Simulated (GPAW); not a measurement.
# Geometry or basis: what sets the conductance of a Cu chain with a Cl atom bridging one bond

How well does a Cu chain with a Cl atom bridging one bond conduct once its atoms have relaxed, and how much do cheaper levels lose?

Method: GPAW LCAO, PAW setups; relaxation of the junction within the symmetry of its start, lead ends held, in the first sound run; inputs show where later runs differ, in GPAW 26.7.0.

## 1. The structure

The cell holds 13 atoms: 12 Cu and 1 Cl. Cell: a = 9.000 Å, b = 9.000 Å, c = 27.800 Å, α = 90.0°, β = 90.0°, γ = 90.0°. Regions: left lead, 6 atoms (6 Cu); channel, 1 atom (1 Cl); right lead, 6 atoms (6 Cu). Vacuum lies along a and b. The structure is stacked along c, and the current runs across the ab planes.

## 2. Relaxation

Transmission follows bond lengths closely, so the atoms between the held lead ends are relaxed first, within whatever symmetry the start has.

The input, run.py:

```python
import json
from ase import Atoms
from ase.constraints import FixAtoms
from ase.optimize import BFGS
from gpaw import GPAW, FermiDirac

device = Atoms(
    ['Cu', 'Cu', 'Cu', 'Cu', 'Cu', 'Cu', 'Cl', 'Cu', 'Cu', 'Cu', 'Cu', 'Cu', 'Cu'],
    positions=[
        [4.50000, 4.50000, 1.15000],
        [4.50000, 4.50000, 3.45000],
        [4.50000, 4.50000, 5.75000],
        [4.50000, 4.50000, 8.05000],
        [4.50000, 4.50000, 10.35000],
        [4.50000, 4.50000, 12.65000],
        [6.06970, 4.50000, 13.90000],
        [4.50000, 4.50000, 15.15000],
        [4.50000, 4.50000, 17.45000],
        [4.50000, 4.50000, 19.75000],
        [4.50000, 4.50000, 22.05000],
        [4.50000, 4.50000, 24.35000],
        [4.50000, 4.50000, 26.65000]],
    cell=[[9.0, 0.0, 0.0], [0.0, 9.0, 0.0], [0.0, 0.0, 27.8]],
    pbc=True)

device.set_constraint(FixAtoms([0, 1, 2, 3, 4, 8, 9, 10, 11, 12]))
device.calc = GPAW(mode='lcao', basis='dzp', xc='PBE', h=0.18,
                   kpts={'size': (1, 1, 3), 'gamma': True},
                   symmetry={'tolerance': 1e-3, 'extra_ids': [1, 1, 1, 1, 1, 0, 0, 0, 1, 1, 1, 1, 1]},
                   occupations=FermiDirac(0.1), maxiter=250,
                   mixer=dict(beta=0.1, nmaxold=8, weight=100.0),
                   convergence=dict(density=0.0001), txt='relax.txt')
path = []
opt = BFGS(device, maxstep=0.15)
opt.attach(lambda: path.append((device.get_potential_energy(), device.positions.tolist(), device.get_forces().tolist())))
relaxed = bool(opt.run(fmax=0.05, steps=50))
json.dump(dict(relaxed=relaxed, path=path, positions=device.positions.tolist(), moments=device.get_magnetic_moments().tolist(),
               forces=device.get_forces(apply_constraint=False).tolist()), open('result.json', 'w'))
```

The run is started by

```
$ OMP_NUM_THREADS=1 OPENBLAS_NUM_THREADS=1 python run.py
```

What it wrote:

```text
Step          Energy          fmax
BFGS:    0      -16.994228        3.712005
BFGS:    1      -17.260759        1.754791
BFGS:    2      -17.342338        0.563630
BFGS:    3      -17.350995        0.252099
BFGS:    4      -17.353836        0.199195
BFGS:    5      -17.357285        0.234969
BFGS:    6      -17.360193        0.201874
BFGS:    7      -17.362287        0.154907
BFGS:    8      -17.362929        0.147953
BFGS:    9      -17.363539        0.160067
BFGS:   10      -17.203807        1.334820
BFGS:   11      -17.364072        0.169714
BFGS:   12      -17.365544        0.093541
BFGS:   13      -17.366579        0.084314
BFGS:   14      -17.372610        0.087566
BFGS:   15      -17.410038        0.163375
[...]
BFGS:   24      -17.732548        0.621910
BFGS:   25      -17.776361        0.805793
BFGS:   26      -17.823096        0.892693
BFGS:   27      -17.858874        0.904949
BFGS:   28      -17.898941        0.736260
BFGS:   29      -17.951725        0.439719
BFGS:   30      -17.968543        0.090143
BFGS:   31      -17.969680        0.038848
```

The job ended after 10 min (1 thread of Arm Neoverse V2, shared host; peak memory 1.2 GiB).

This run has no spin polarisation, although Cu can carry a moment.

Relaxation path (22 of 32):

```
step  energy less that of the first step (eV)  largest force (eV/Å)
   1                                   0.0000                3.7120
   2                                  -0.2647                1.7548
   4                                  -0.3525                0.2521
   5                                  -0.3548                0.1992
   7                                  -0.3598                0.2019
   8                                  -0.3618                0.1549
  10                                  -0.3631                0.1601
  11                                  -0.1957                1.3348
  13                                  -0.3646                0.0935
  14                                  -0.3654                0.0843
  16                                  -0.4007                0.1634
  17                                  -0.4387                0.2316
  19                                  -0.5463                0.2639
  20                                  -0.5920                0.3006
  22                                  -0.6273                0.2959
  23                                  -0.6590                0.3457
  25                                  -0.7296                0.6219
  26                                  -0.7819                0.8058
  28                                  -0.8866                0.9049
  29                                  -0.9319                0.7363
  31                                  -1.0102                0.0901
  32                                  -1.0118                0.0388
```

The atoms that moved most (Å):

```
atom     dx     dy      dz  length
 Cu6  1.569  0.000  -0.623   1.688
 Cu8  1.569  0.000   0.623   1.688
 Cl7  1.141  0.000   0.000   1.141
```

The relaxation lowered the energy of the cell by 1.01 eV (energies extrapolated to zero smearing; the optimiser's log prints free energies). The largest force left on a free atom is 0.039 eV/Å.

## 3. Double-zeta polarised basis

Localised orbitals split the wire into layers that couple to their neighbours alone, which is what the Green's function method needs; double zeta with polarisation is the usual level for numbers.

This step: GPAW LCAO, PAW setups; Landauer transmission from Green's functions with principal layers (ASE), zero bias (GPAW 26.7.0).

The input, run.py:

```python
import json
import numpy as np
from ase import Atoms
from ase.transport.calculators import TransportCalculator
from gpaw import GPAW, FermiDirac
from gpaw.lcao.tools import get_lcao_hamiltonian
from scipy.linalg import eigh

# The junction with lead layers at both ends, along the third cell vector
device = Atoms(
    ['Cu', 'Cu', 'Cu', 'Cu', 'Cu', 'Cu', 'Cl', 'Cu', 'Cu', 'Cu', 'Cu', 'Cu', 'Cu'],
    positions=[
        [4.50000, 4.50000, 1.15000],
        [4.50000, 4.50000, 3.45000],
        [4.50000, 4.50000, 5.75000],
        [4.50000, 4.50000, 8.05000],
        [4.50000, 4.50000, 10.35000],
        [6.06884, 4.50000, 12.02692],
        [7.21064, 4.50000, 13.90000],
        [6.06884, 4.50000, 15.77308],
        [4.50000, 4.50000, 17.45000],
        [4.50000, 4.50000, 19.75000],
        [4.50000, 4.50000, 22.05000],
        [4.50000, 4.50000, 24.35000],
        [4.50000, 4.50000, 26.65000]],
    cell=[[9.0, 0.0, 0.0], [0.0, 9.0, 0.0], [0.0, 0.0, 27.8]],
    pbc=True)

# One principal layer of the lead: the first 3 atoms of the device
lead = Atoms(
    ['Cu', 'Cu', 'Cu'],
    positions=[
        [4.50000, 4.50000, 1.15000],
        [4.50000, 4.50000, 3.45000],
        [4.50000, 4.50000, 5.75000]],
    cell=[[9.0, 0.0, 0.0], [0.0, 9.0, 0.0], [0.0, 0.0, 6.9]],
    pbc=True)

settings = dict(mode='lcao', basis='dzp', xc='PBE', h=0.2,
                occupations=FermiDirac(0.1), maxiter=250,
                mixer=dict(beta=0.1, nmaxold=8, weight=100.0),
                convergence=dict(density=0.0001))
energies = np.arange(-2, 2 + 1e-9, 0.025)
eta = 0.0001
n1, n2 = 1, 1
# k and -k transmit alike, so half of the mesh across the current serves
mesh = [(i, j) for i in range(n1) for j in range(n2) if (i, j) <= (-i % n1, -j % n2)]
weights = np.array([1 if (i, j) == (-i % n1, -j % n2) else 2 for i, j in mesh]) / (n1 * n2)

# [... helper functions left out ...]
fermi_lead = ground_state(lead, (1, 1, 16), 'lead.txt')
fermi_device = ground_state(device, (1, 1, 3), 'device.txt')
# [... loop over the mesh left out, but for ...]
        # Shift the lead onto the potential of the device's first layer
        shift = ((H[:, 0, 0] - H0[:, 0, 0]) / S0[0, 0]).real.mean()
# [...]
kT = 8.617333e-5 * 300
bias = [0.1, 0.2, 0.5, 1.0, 1.5, 2.0]
# [... integrals and printing left out ...]
```

What it wrote:

```text
basis functions: device 193, principal layer 45
Fermi level: lead -3.6828 eV, device -3.5503 eV; lead shifted by -0.0215 eV
largest coupling past the next layer 4.59e-05 eV, largest misfit of the first layer 0.057 eV
  E-E_F (eV)   T (one spin)  [channel counts left out]
    -2.000    6.0716e-01
    -1.975    7.0002e-01
    -1.950    7.9452e-01
    -1.925    8.7838e-01
    -1.900    9.3838e-01
    -1.875    9.6789e-01
    -1.850    9.6410e-01
    -1.825    8.5383e-01
    -1.800    3.5041e-01
    -1.775    1.1563e-02
    -1.750    1.8121e-02
    -1.725    4.8378e-02
    -1.700    1.0991e-01
    -1.675    2.2208e-01
    -1.650    3.5223e-01
    -1.625    4.8781e-01
[...]
1.825    1.2662e-01
     1.850    1.3066e-01
     1.875    1.3471e-01
     1.900    1.3877e-01
     1.925    1.4283e-01
     1.950    1.4688e-01
     1.975    1.5093e-01
     2.000    1.5495e-01
conductance at 300 K: 0.0014886 G0 a cell; thermopower 141.3 uV/K
current from the zero-bias T(E) at 0.1 V: 0.012653 uA
current from the zero-bias T(E) at 0.2 V: 0.034494 uA
current from the zero-bias T(E) at 0.5 V: 0.67646 uA
current from the zero-bias T(E) at 1.0 V: 13.175 uA
current from the zero-bias T(E) at 1.5 V: 49.668 uA
current from the zero-bias T(E) at 2.0 V: 73.851 uA
```

Wall time 44 s (1 thread); peak memory 0.89 GiB.

This step gave:

```
conductance                                    : 0.001489 G₀
largest coupling past the next principal layer : 4.59e-5 eV
largest misfit of the first principal layer    : 0.05658 eV
shift that aligns the lead                     : -0.02148 eV
basis functions of the junction                : 193
basis functions of a principal layer           : 45
transmission at the Fermi level (one spin)     : 0.001192
```

One spin. Table of transmission, zone mean by energy, zero at the Fermi level:

```
energy (eV)  transmission, zone mean
     -2.000                    0.607
     -1.900                    0.938
     -1.875                    0.968
     -1.800                    0.350
     -1.700                    0.110
     -1.600                    0.648
     -1.500                     1.58
     -1.400                     1.63
     -1.375                     1.71
     -1.300                     1.00
     -1.200                     1.53
     -1.125                     1.70
     -1.100                     1.65
     -1.000                    0.985
     -0.900                    0.901
     -0.800                     1.44
     -0.725                     2.76
     -0.700                     2.26
     -0.650                     2.43
     -0.600                     1.81
     -0.500                     1.09
     -0.400                    0.752
     -0.300                    0.211
     -0.200                   0.0505
     -0.100                  0.00440
      0.000                  0.00119
      0.100                   6.3e-5
      0.200                   2.4e-4
      0.300                  0.00136
      0.400                  0.00324
      0.500                  0.00579
      0.600                  0.00896
      0.700                   0.0128
      0.800                   0.0173
      0.900                   0.0227
      1.000                   0.0289
      1.100                   0.0362
      1.200                   0.0447
      1.300                   0.0545
      1.400                   0.0656
      1.500                   0.0782
      1.600                   0.0920
      1.700                    0.107
      1.800                    0.123
      1.900                    0.139
      2.000                    0.155
```

Not self-consistent under bias; the bias window is split evenly. Current through one cell, from the zero-bias transmission against bias:

```
bias (V)  current through one cell, from the zero-bias transmission (μA)
   0.100                                                          0.0127
   0.200                                                          0.0345
   0.500                                                           0.676
   1.000                                                            13.2
   1.500                                                            49.7
   2.000                                                            73.9
```

Transmission of the three most open eigenchannels against energy, zero at the Fermi level:

```
energy (eV)  channel 1  channel 2  channel 3
     -2.000      0.607          0          0
     -1.900      0.938          0          0
     -1.800      0.350    1.9e-11    1.7e-12
     -1.700     0.0484     0.0336     0.0279
     -1.600      0.383      0.198     0.0676
     -1.500      0.935      0.555     0.0900
     -1.400      0.954      0.539      0.136
     -1.300      0.754      0.229     0.0185
     -1.200      0.945      0.393      0.159
     -1.100      0.656      0.538      0.400
     -1.000      0.570      0.258      0.105
     -0.900      0.849     0.0394     0.0100
     -0.800      0.730      0.572      0.106
     -0.700      0.817      0.798      0.616
     -0.600      0.738      0.599      0.472
     -0.500      0.690      0.212      0.189
     -0.400      0.600      0.106     0.0455
     -0.300      0.128     0.0685     0.0136
     -0.200     0.0355     0.0149     6.6e-5
     -0.100    0.00440    1.1e-11          0
      0.000    0.00119          0          0
      0.100     6.3e-5          0          0
      0.200     2.4e-4          0          0
      0.300    0.00136          0          0
      0.400    0.00324          0          0
      0.500    0.00579          0          0
      0.600    0.00896          0          0
      0.700     0.0128          0          0
      0.800     0.0173          0          0
      0.900     0.0227          0          0
      1.000     0.0289          0          0
      1.100     0.0362          0          0
      1.200     0.0447          0          0
      1.300     0.0545          0          0
      1.400     0.0656          0          0
      1.500     0.0782          0          0
      1.600     0.0920          0          0
      1.700      0.107          0          0
      1.800      0.123          0          0
      1.900      0.139          0          0
      2.000      0.155          0          0
```

One computed point stands apart from its neighbours (T = 3.5e-6 at 0.125 eV, between 6.3e-5 and 1.6e-5), which enters the thermal average. Couplings past the next layer reach 4.6e-5 eV, small enough to drop; the matrix elements of the cell's first layer differ from the bulk lead's by up to 0.057 eV. That layer keeps its own values in the calculation, and only beyond it is the lead taken as perfect. The Fermi levels of lead and junction count from different zeros of potential, one for each periodic cell; with both set to zero, the small remaining shift is what aligns them. By hand: G = 0.001489 × 77.48 μS = 0.115 μS, a resistance of 8670 kΩ; at 0.1 V a linear junction would pass 0.0115 μA, and the integral over the bias window gives 0.0127 μA.

## 4. GPAW, szp: basis = "szp(dzp)"

The second zeta is dropped, the polarisation orbitals stay.

Changes to run.py since step 3:

```diff
@@ -38,3 +38,3 @@
 
-settings = dict(mode='lcao', basis='dzp', xc='PBE', h=0.2,
+settings = dict(mode='lcao', basis='szp(dzp)', xc='PBE', h=0.2,
                 occupations=FermiDirac(0.1), maxiter=250,
```

What it wrote:

```text
basis functions: device 117, principal layer 27
Fermi level: lead -3.7203 eV, device -3.5365 eV; lead shifted by -0.0274 eV
largest coupling past the next layer 4.61e-05 eV, largest misfit of the first layer 0.052 eV
  E-E_F (eV)   T (one spin)  [channel counts left out]
    -2.000    5.4810e-01
    -1.975    6.4224e-01
    -1.950    7.4281e-01
    -1.925    8.3720e-01
    -1.900    9.0888e-01
    -1.875    9.4533e-01
    -1.850    9.3296e-01
    -1.825    7.5788e-01
    -1.800    2.2016e-01
    -1.775    1.9689e-03
    -1.750    1.9937e-02
    -1.725    4.4466e-02
    -1.700    1.0843e-01
    -1.675    2.4948e-01
    -1.650    4.0954e-01
    -1.625    5.5659e-01
[...]
1.825    1.3364e-01
     1.850    1.3794e-01
     1.875    1.4226e-01
     1.900    1.4661e-01
     1.925    1.5096e-01
     1.950    1.5532e-01
     1.975    1.5968e-01
     2.000    1.6403e-01
conductance at 300 K: 0.0026042 G0 a cell; thermopower 152.6 uV/K
current from the zero-bias T(E) at 0.1 V: 0.022771 uA
current from the zero-bias T(E) at 0.2 V: 0.069795 uA
current from the zero-bias T(E) at 0.5 V: 1.1395 uA
current from the zero-bias T(E) at 1.0 V: 15.772 uA
current from the zero-bias T(E) at 1.5 V: 52.827 uA
current from the zero-bias T(E) at 2.0 V: 75.483 uA
```

Wall time 33 s (1 thread); peak memory 0.88 GiB.

Numbers from this step:

* conductance: 0.002604 G₀
* largest coupling past the next principal layer: 4.61e-5 eV
* largest misfit of the first principal layer: 0.05173 eV
* shift that aligns the lead: -0.02744 eV
* basis functions of the junction: 117
* basis functions of a principal layer: 27
* transmission at the Fermi level (one spin): 0.002032

One spin. The transmission, zone mean by energy, zero at the Fermi level:

```
energy (eV)  transmission, zone mean
     -2.000                    0.548
     -1.900                    0.909
     -1.875                    0.945
     -1.800                    0.220
     -1.700                    0.108
     -1.600                    0.727
     -1.500                     1.67
     -1.400                     1.61
     -1.300                    0.842
     -1.200                     1.41
     -1.100                     1.79
     -1.000                     1.16
     -0.900                    0.653
     -0.800                     1.27
     -0.700                     2.64
     -0.600                     1.87
     -0.500                     1.03
     -0.425                     1.21
     -0.400                     1.09
     -0.300                    0.330
     -0.200                   0.0800
     -0.100                  0.00604
      0.000                  0.00203
      0.100                   2.8e-4
      0.200                   6.4e-5
      0.300                   9.4e-4
      0.400                  0.00270
      0.500                  0.00523
      0.600                  0.00850
      0.700                   0.0125
      0.800                   0.0174
      0.900                   0.0231
      1.000                   0.0299
      1.100                   0.0378
      1.200                   0.0469
      1.300                   0.0574
      1.400                   0.0692
      1.500                   0.0825
      1.600                   0.0970
      1.700                    0.113
      1.800                    0.129
      1.900                    0.147
      2.000                    0.164
```

Not self-consistent under bias; the bias window is split evenly. Current through one cell, from the zero-bias transmission against bias:

```
bias (V)  current through one cell, from the zero-bias transmission (μA)
   0.100                                                          0.0228
   0.200                                                          0.0698
   0.500                                                            1.14
   1.000                                                            15.8
   1.500                                                            52.8
   2.000                                                            75.5
```

Transmission of the three most open eigenchannels against energy, zero at the Fermi level:

```
energy (eV)  channel 1  channel 2  channel 3
     -2.000      0.548          0          0
     -1.900      0.909          0          0
     -1.800      0.220    3.4e-11    3.4e-12
     -1.700     0.0541     0.0350     0.0193
     -1.600      0.457      0.216     0.0541
     -1.500      0.976      0.623     0.0699
     -1.400      0.978      0.527      0.101
     -1.300      0.674      0.165    0.00261
     -1.200      0.933      0.311      0.139
     -1.100      0.800      0.500      0.439
     -1.000      0.590      0.354      0.170
     -0.900      0.598     0.0538    0.00109
     -0.800      0.975      0.238     0.0455
     -0.700      0.911      0.863      0.858
     -0.600      0.681      0.630      0.558
     -0.500      0.629      0.226      0.176
     -0.400      0.906      0.135     0.0448
     -0.300      0.236     0.0789     0.0144
     -0.200     0.0569     0.0230     1.4e-4
     -0.100    0.00604    2.3e-10          0
      0.000    0.00203          0          0
      0.100     2.8e-4          0          0
      0.200     6.4e-5          0          0
      0.300     9.4e-4          0          0
      0.400    0.00270          0          0
      0.500    0.00523          0          0
      0.600    0.00850          0          0
      0.700     0.0125          0          0
      0.800     0.0174          0          0
      0.900     0.0231          0          0
      1.000     0.0299          0          0
      1.100     0.0378          0          0
      1.200     0.0469          0          0
      1.300     0.0574          0          0
      1.400     0.0692          0          0
      1.500     0.0825          0          0
      1.600     0.0970          0          0
      1.700      0.113          0          0
      1.800      0.129          0          0
      1.900      0.147          0          0
      2.000      0.164          0          0
```

The conductance, 0.00260 G₀, lies 75 % above that of the dzp run.

(Continued in part 2 of 2.)

[Logs are printed without paths, hosts, clocks, repeated set-up lines and the standing remarks that a program may print on its own settings, such as how far it seeks lower states.]

[Hosts, paths, dates, database ids (printed as entryN), source tags and the programs' standing remarks are cut or masked in the printed files.]
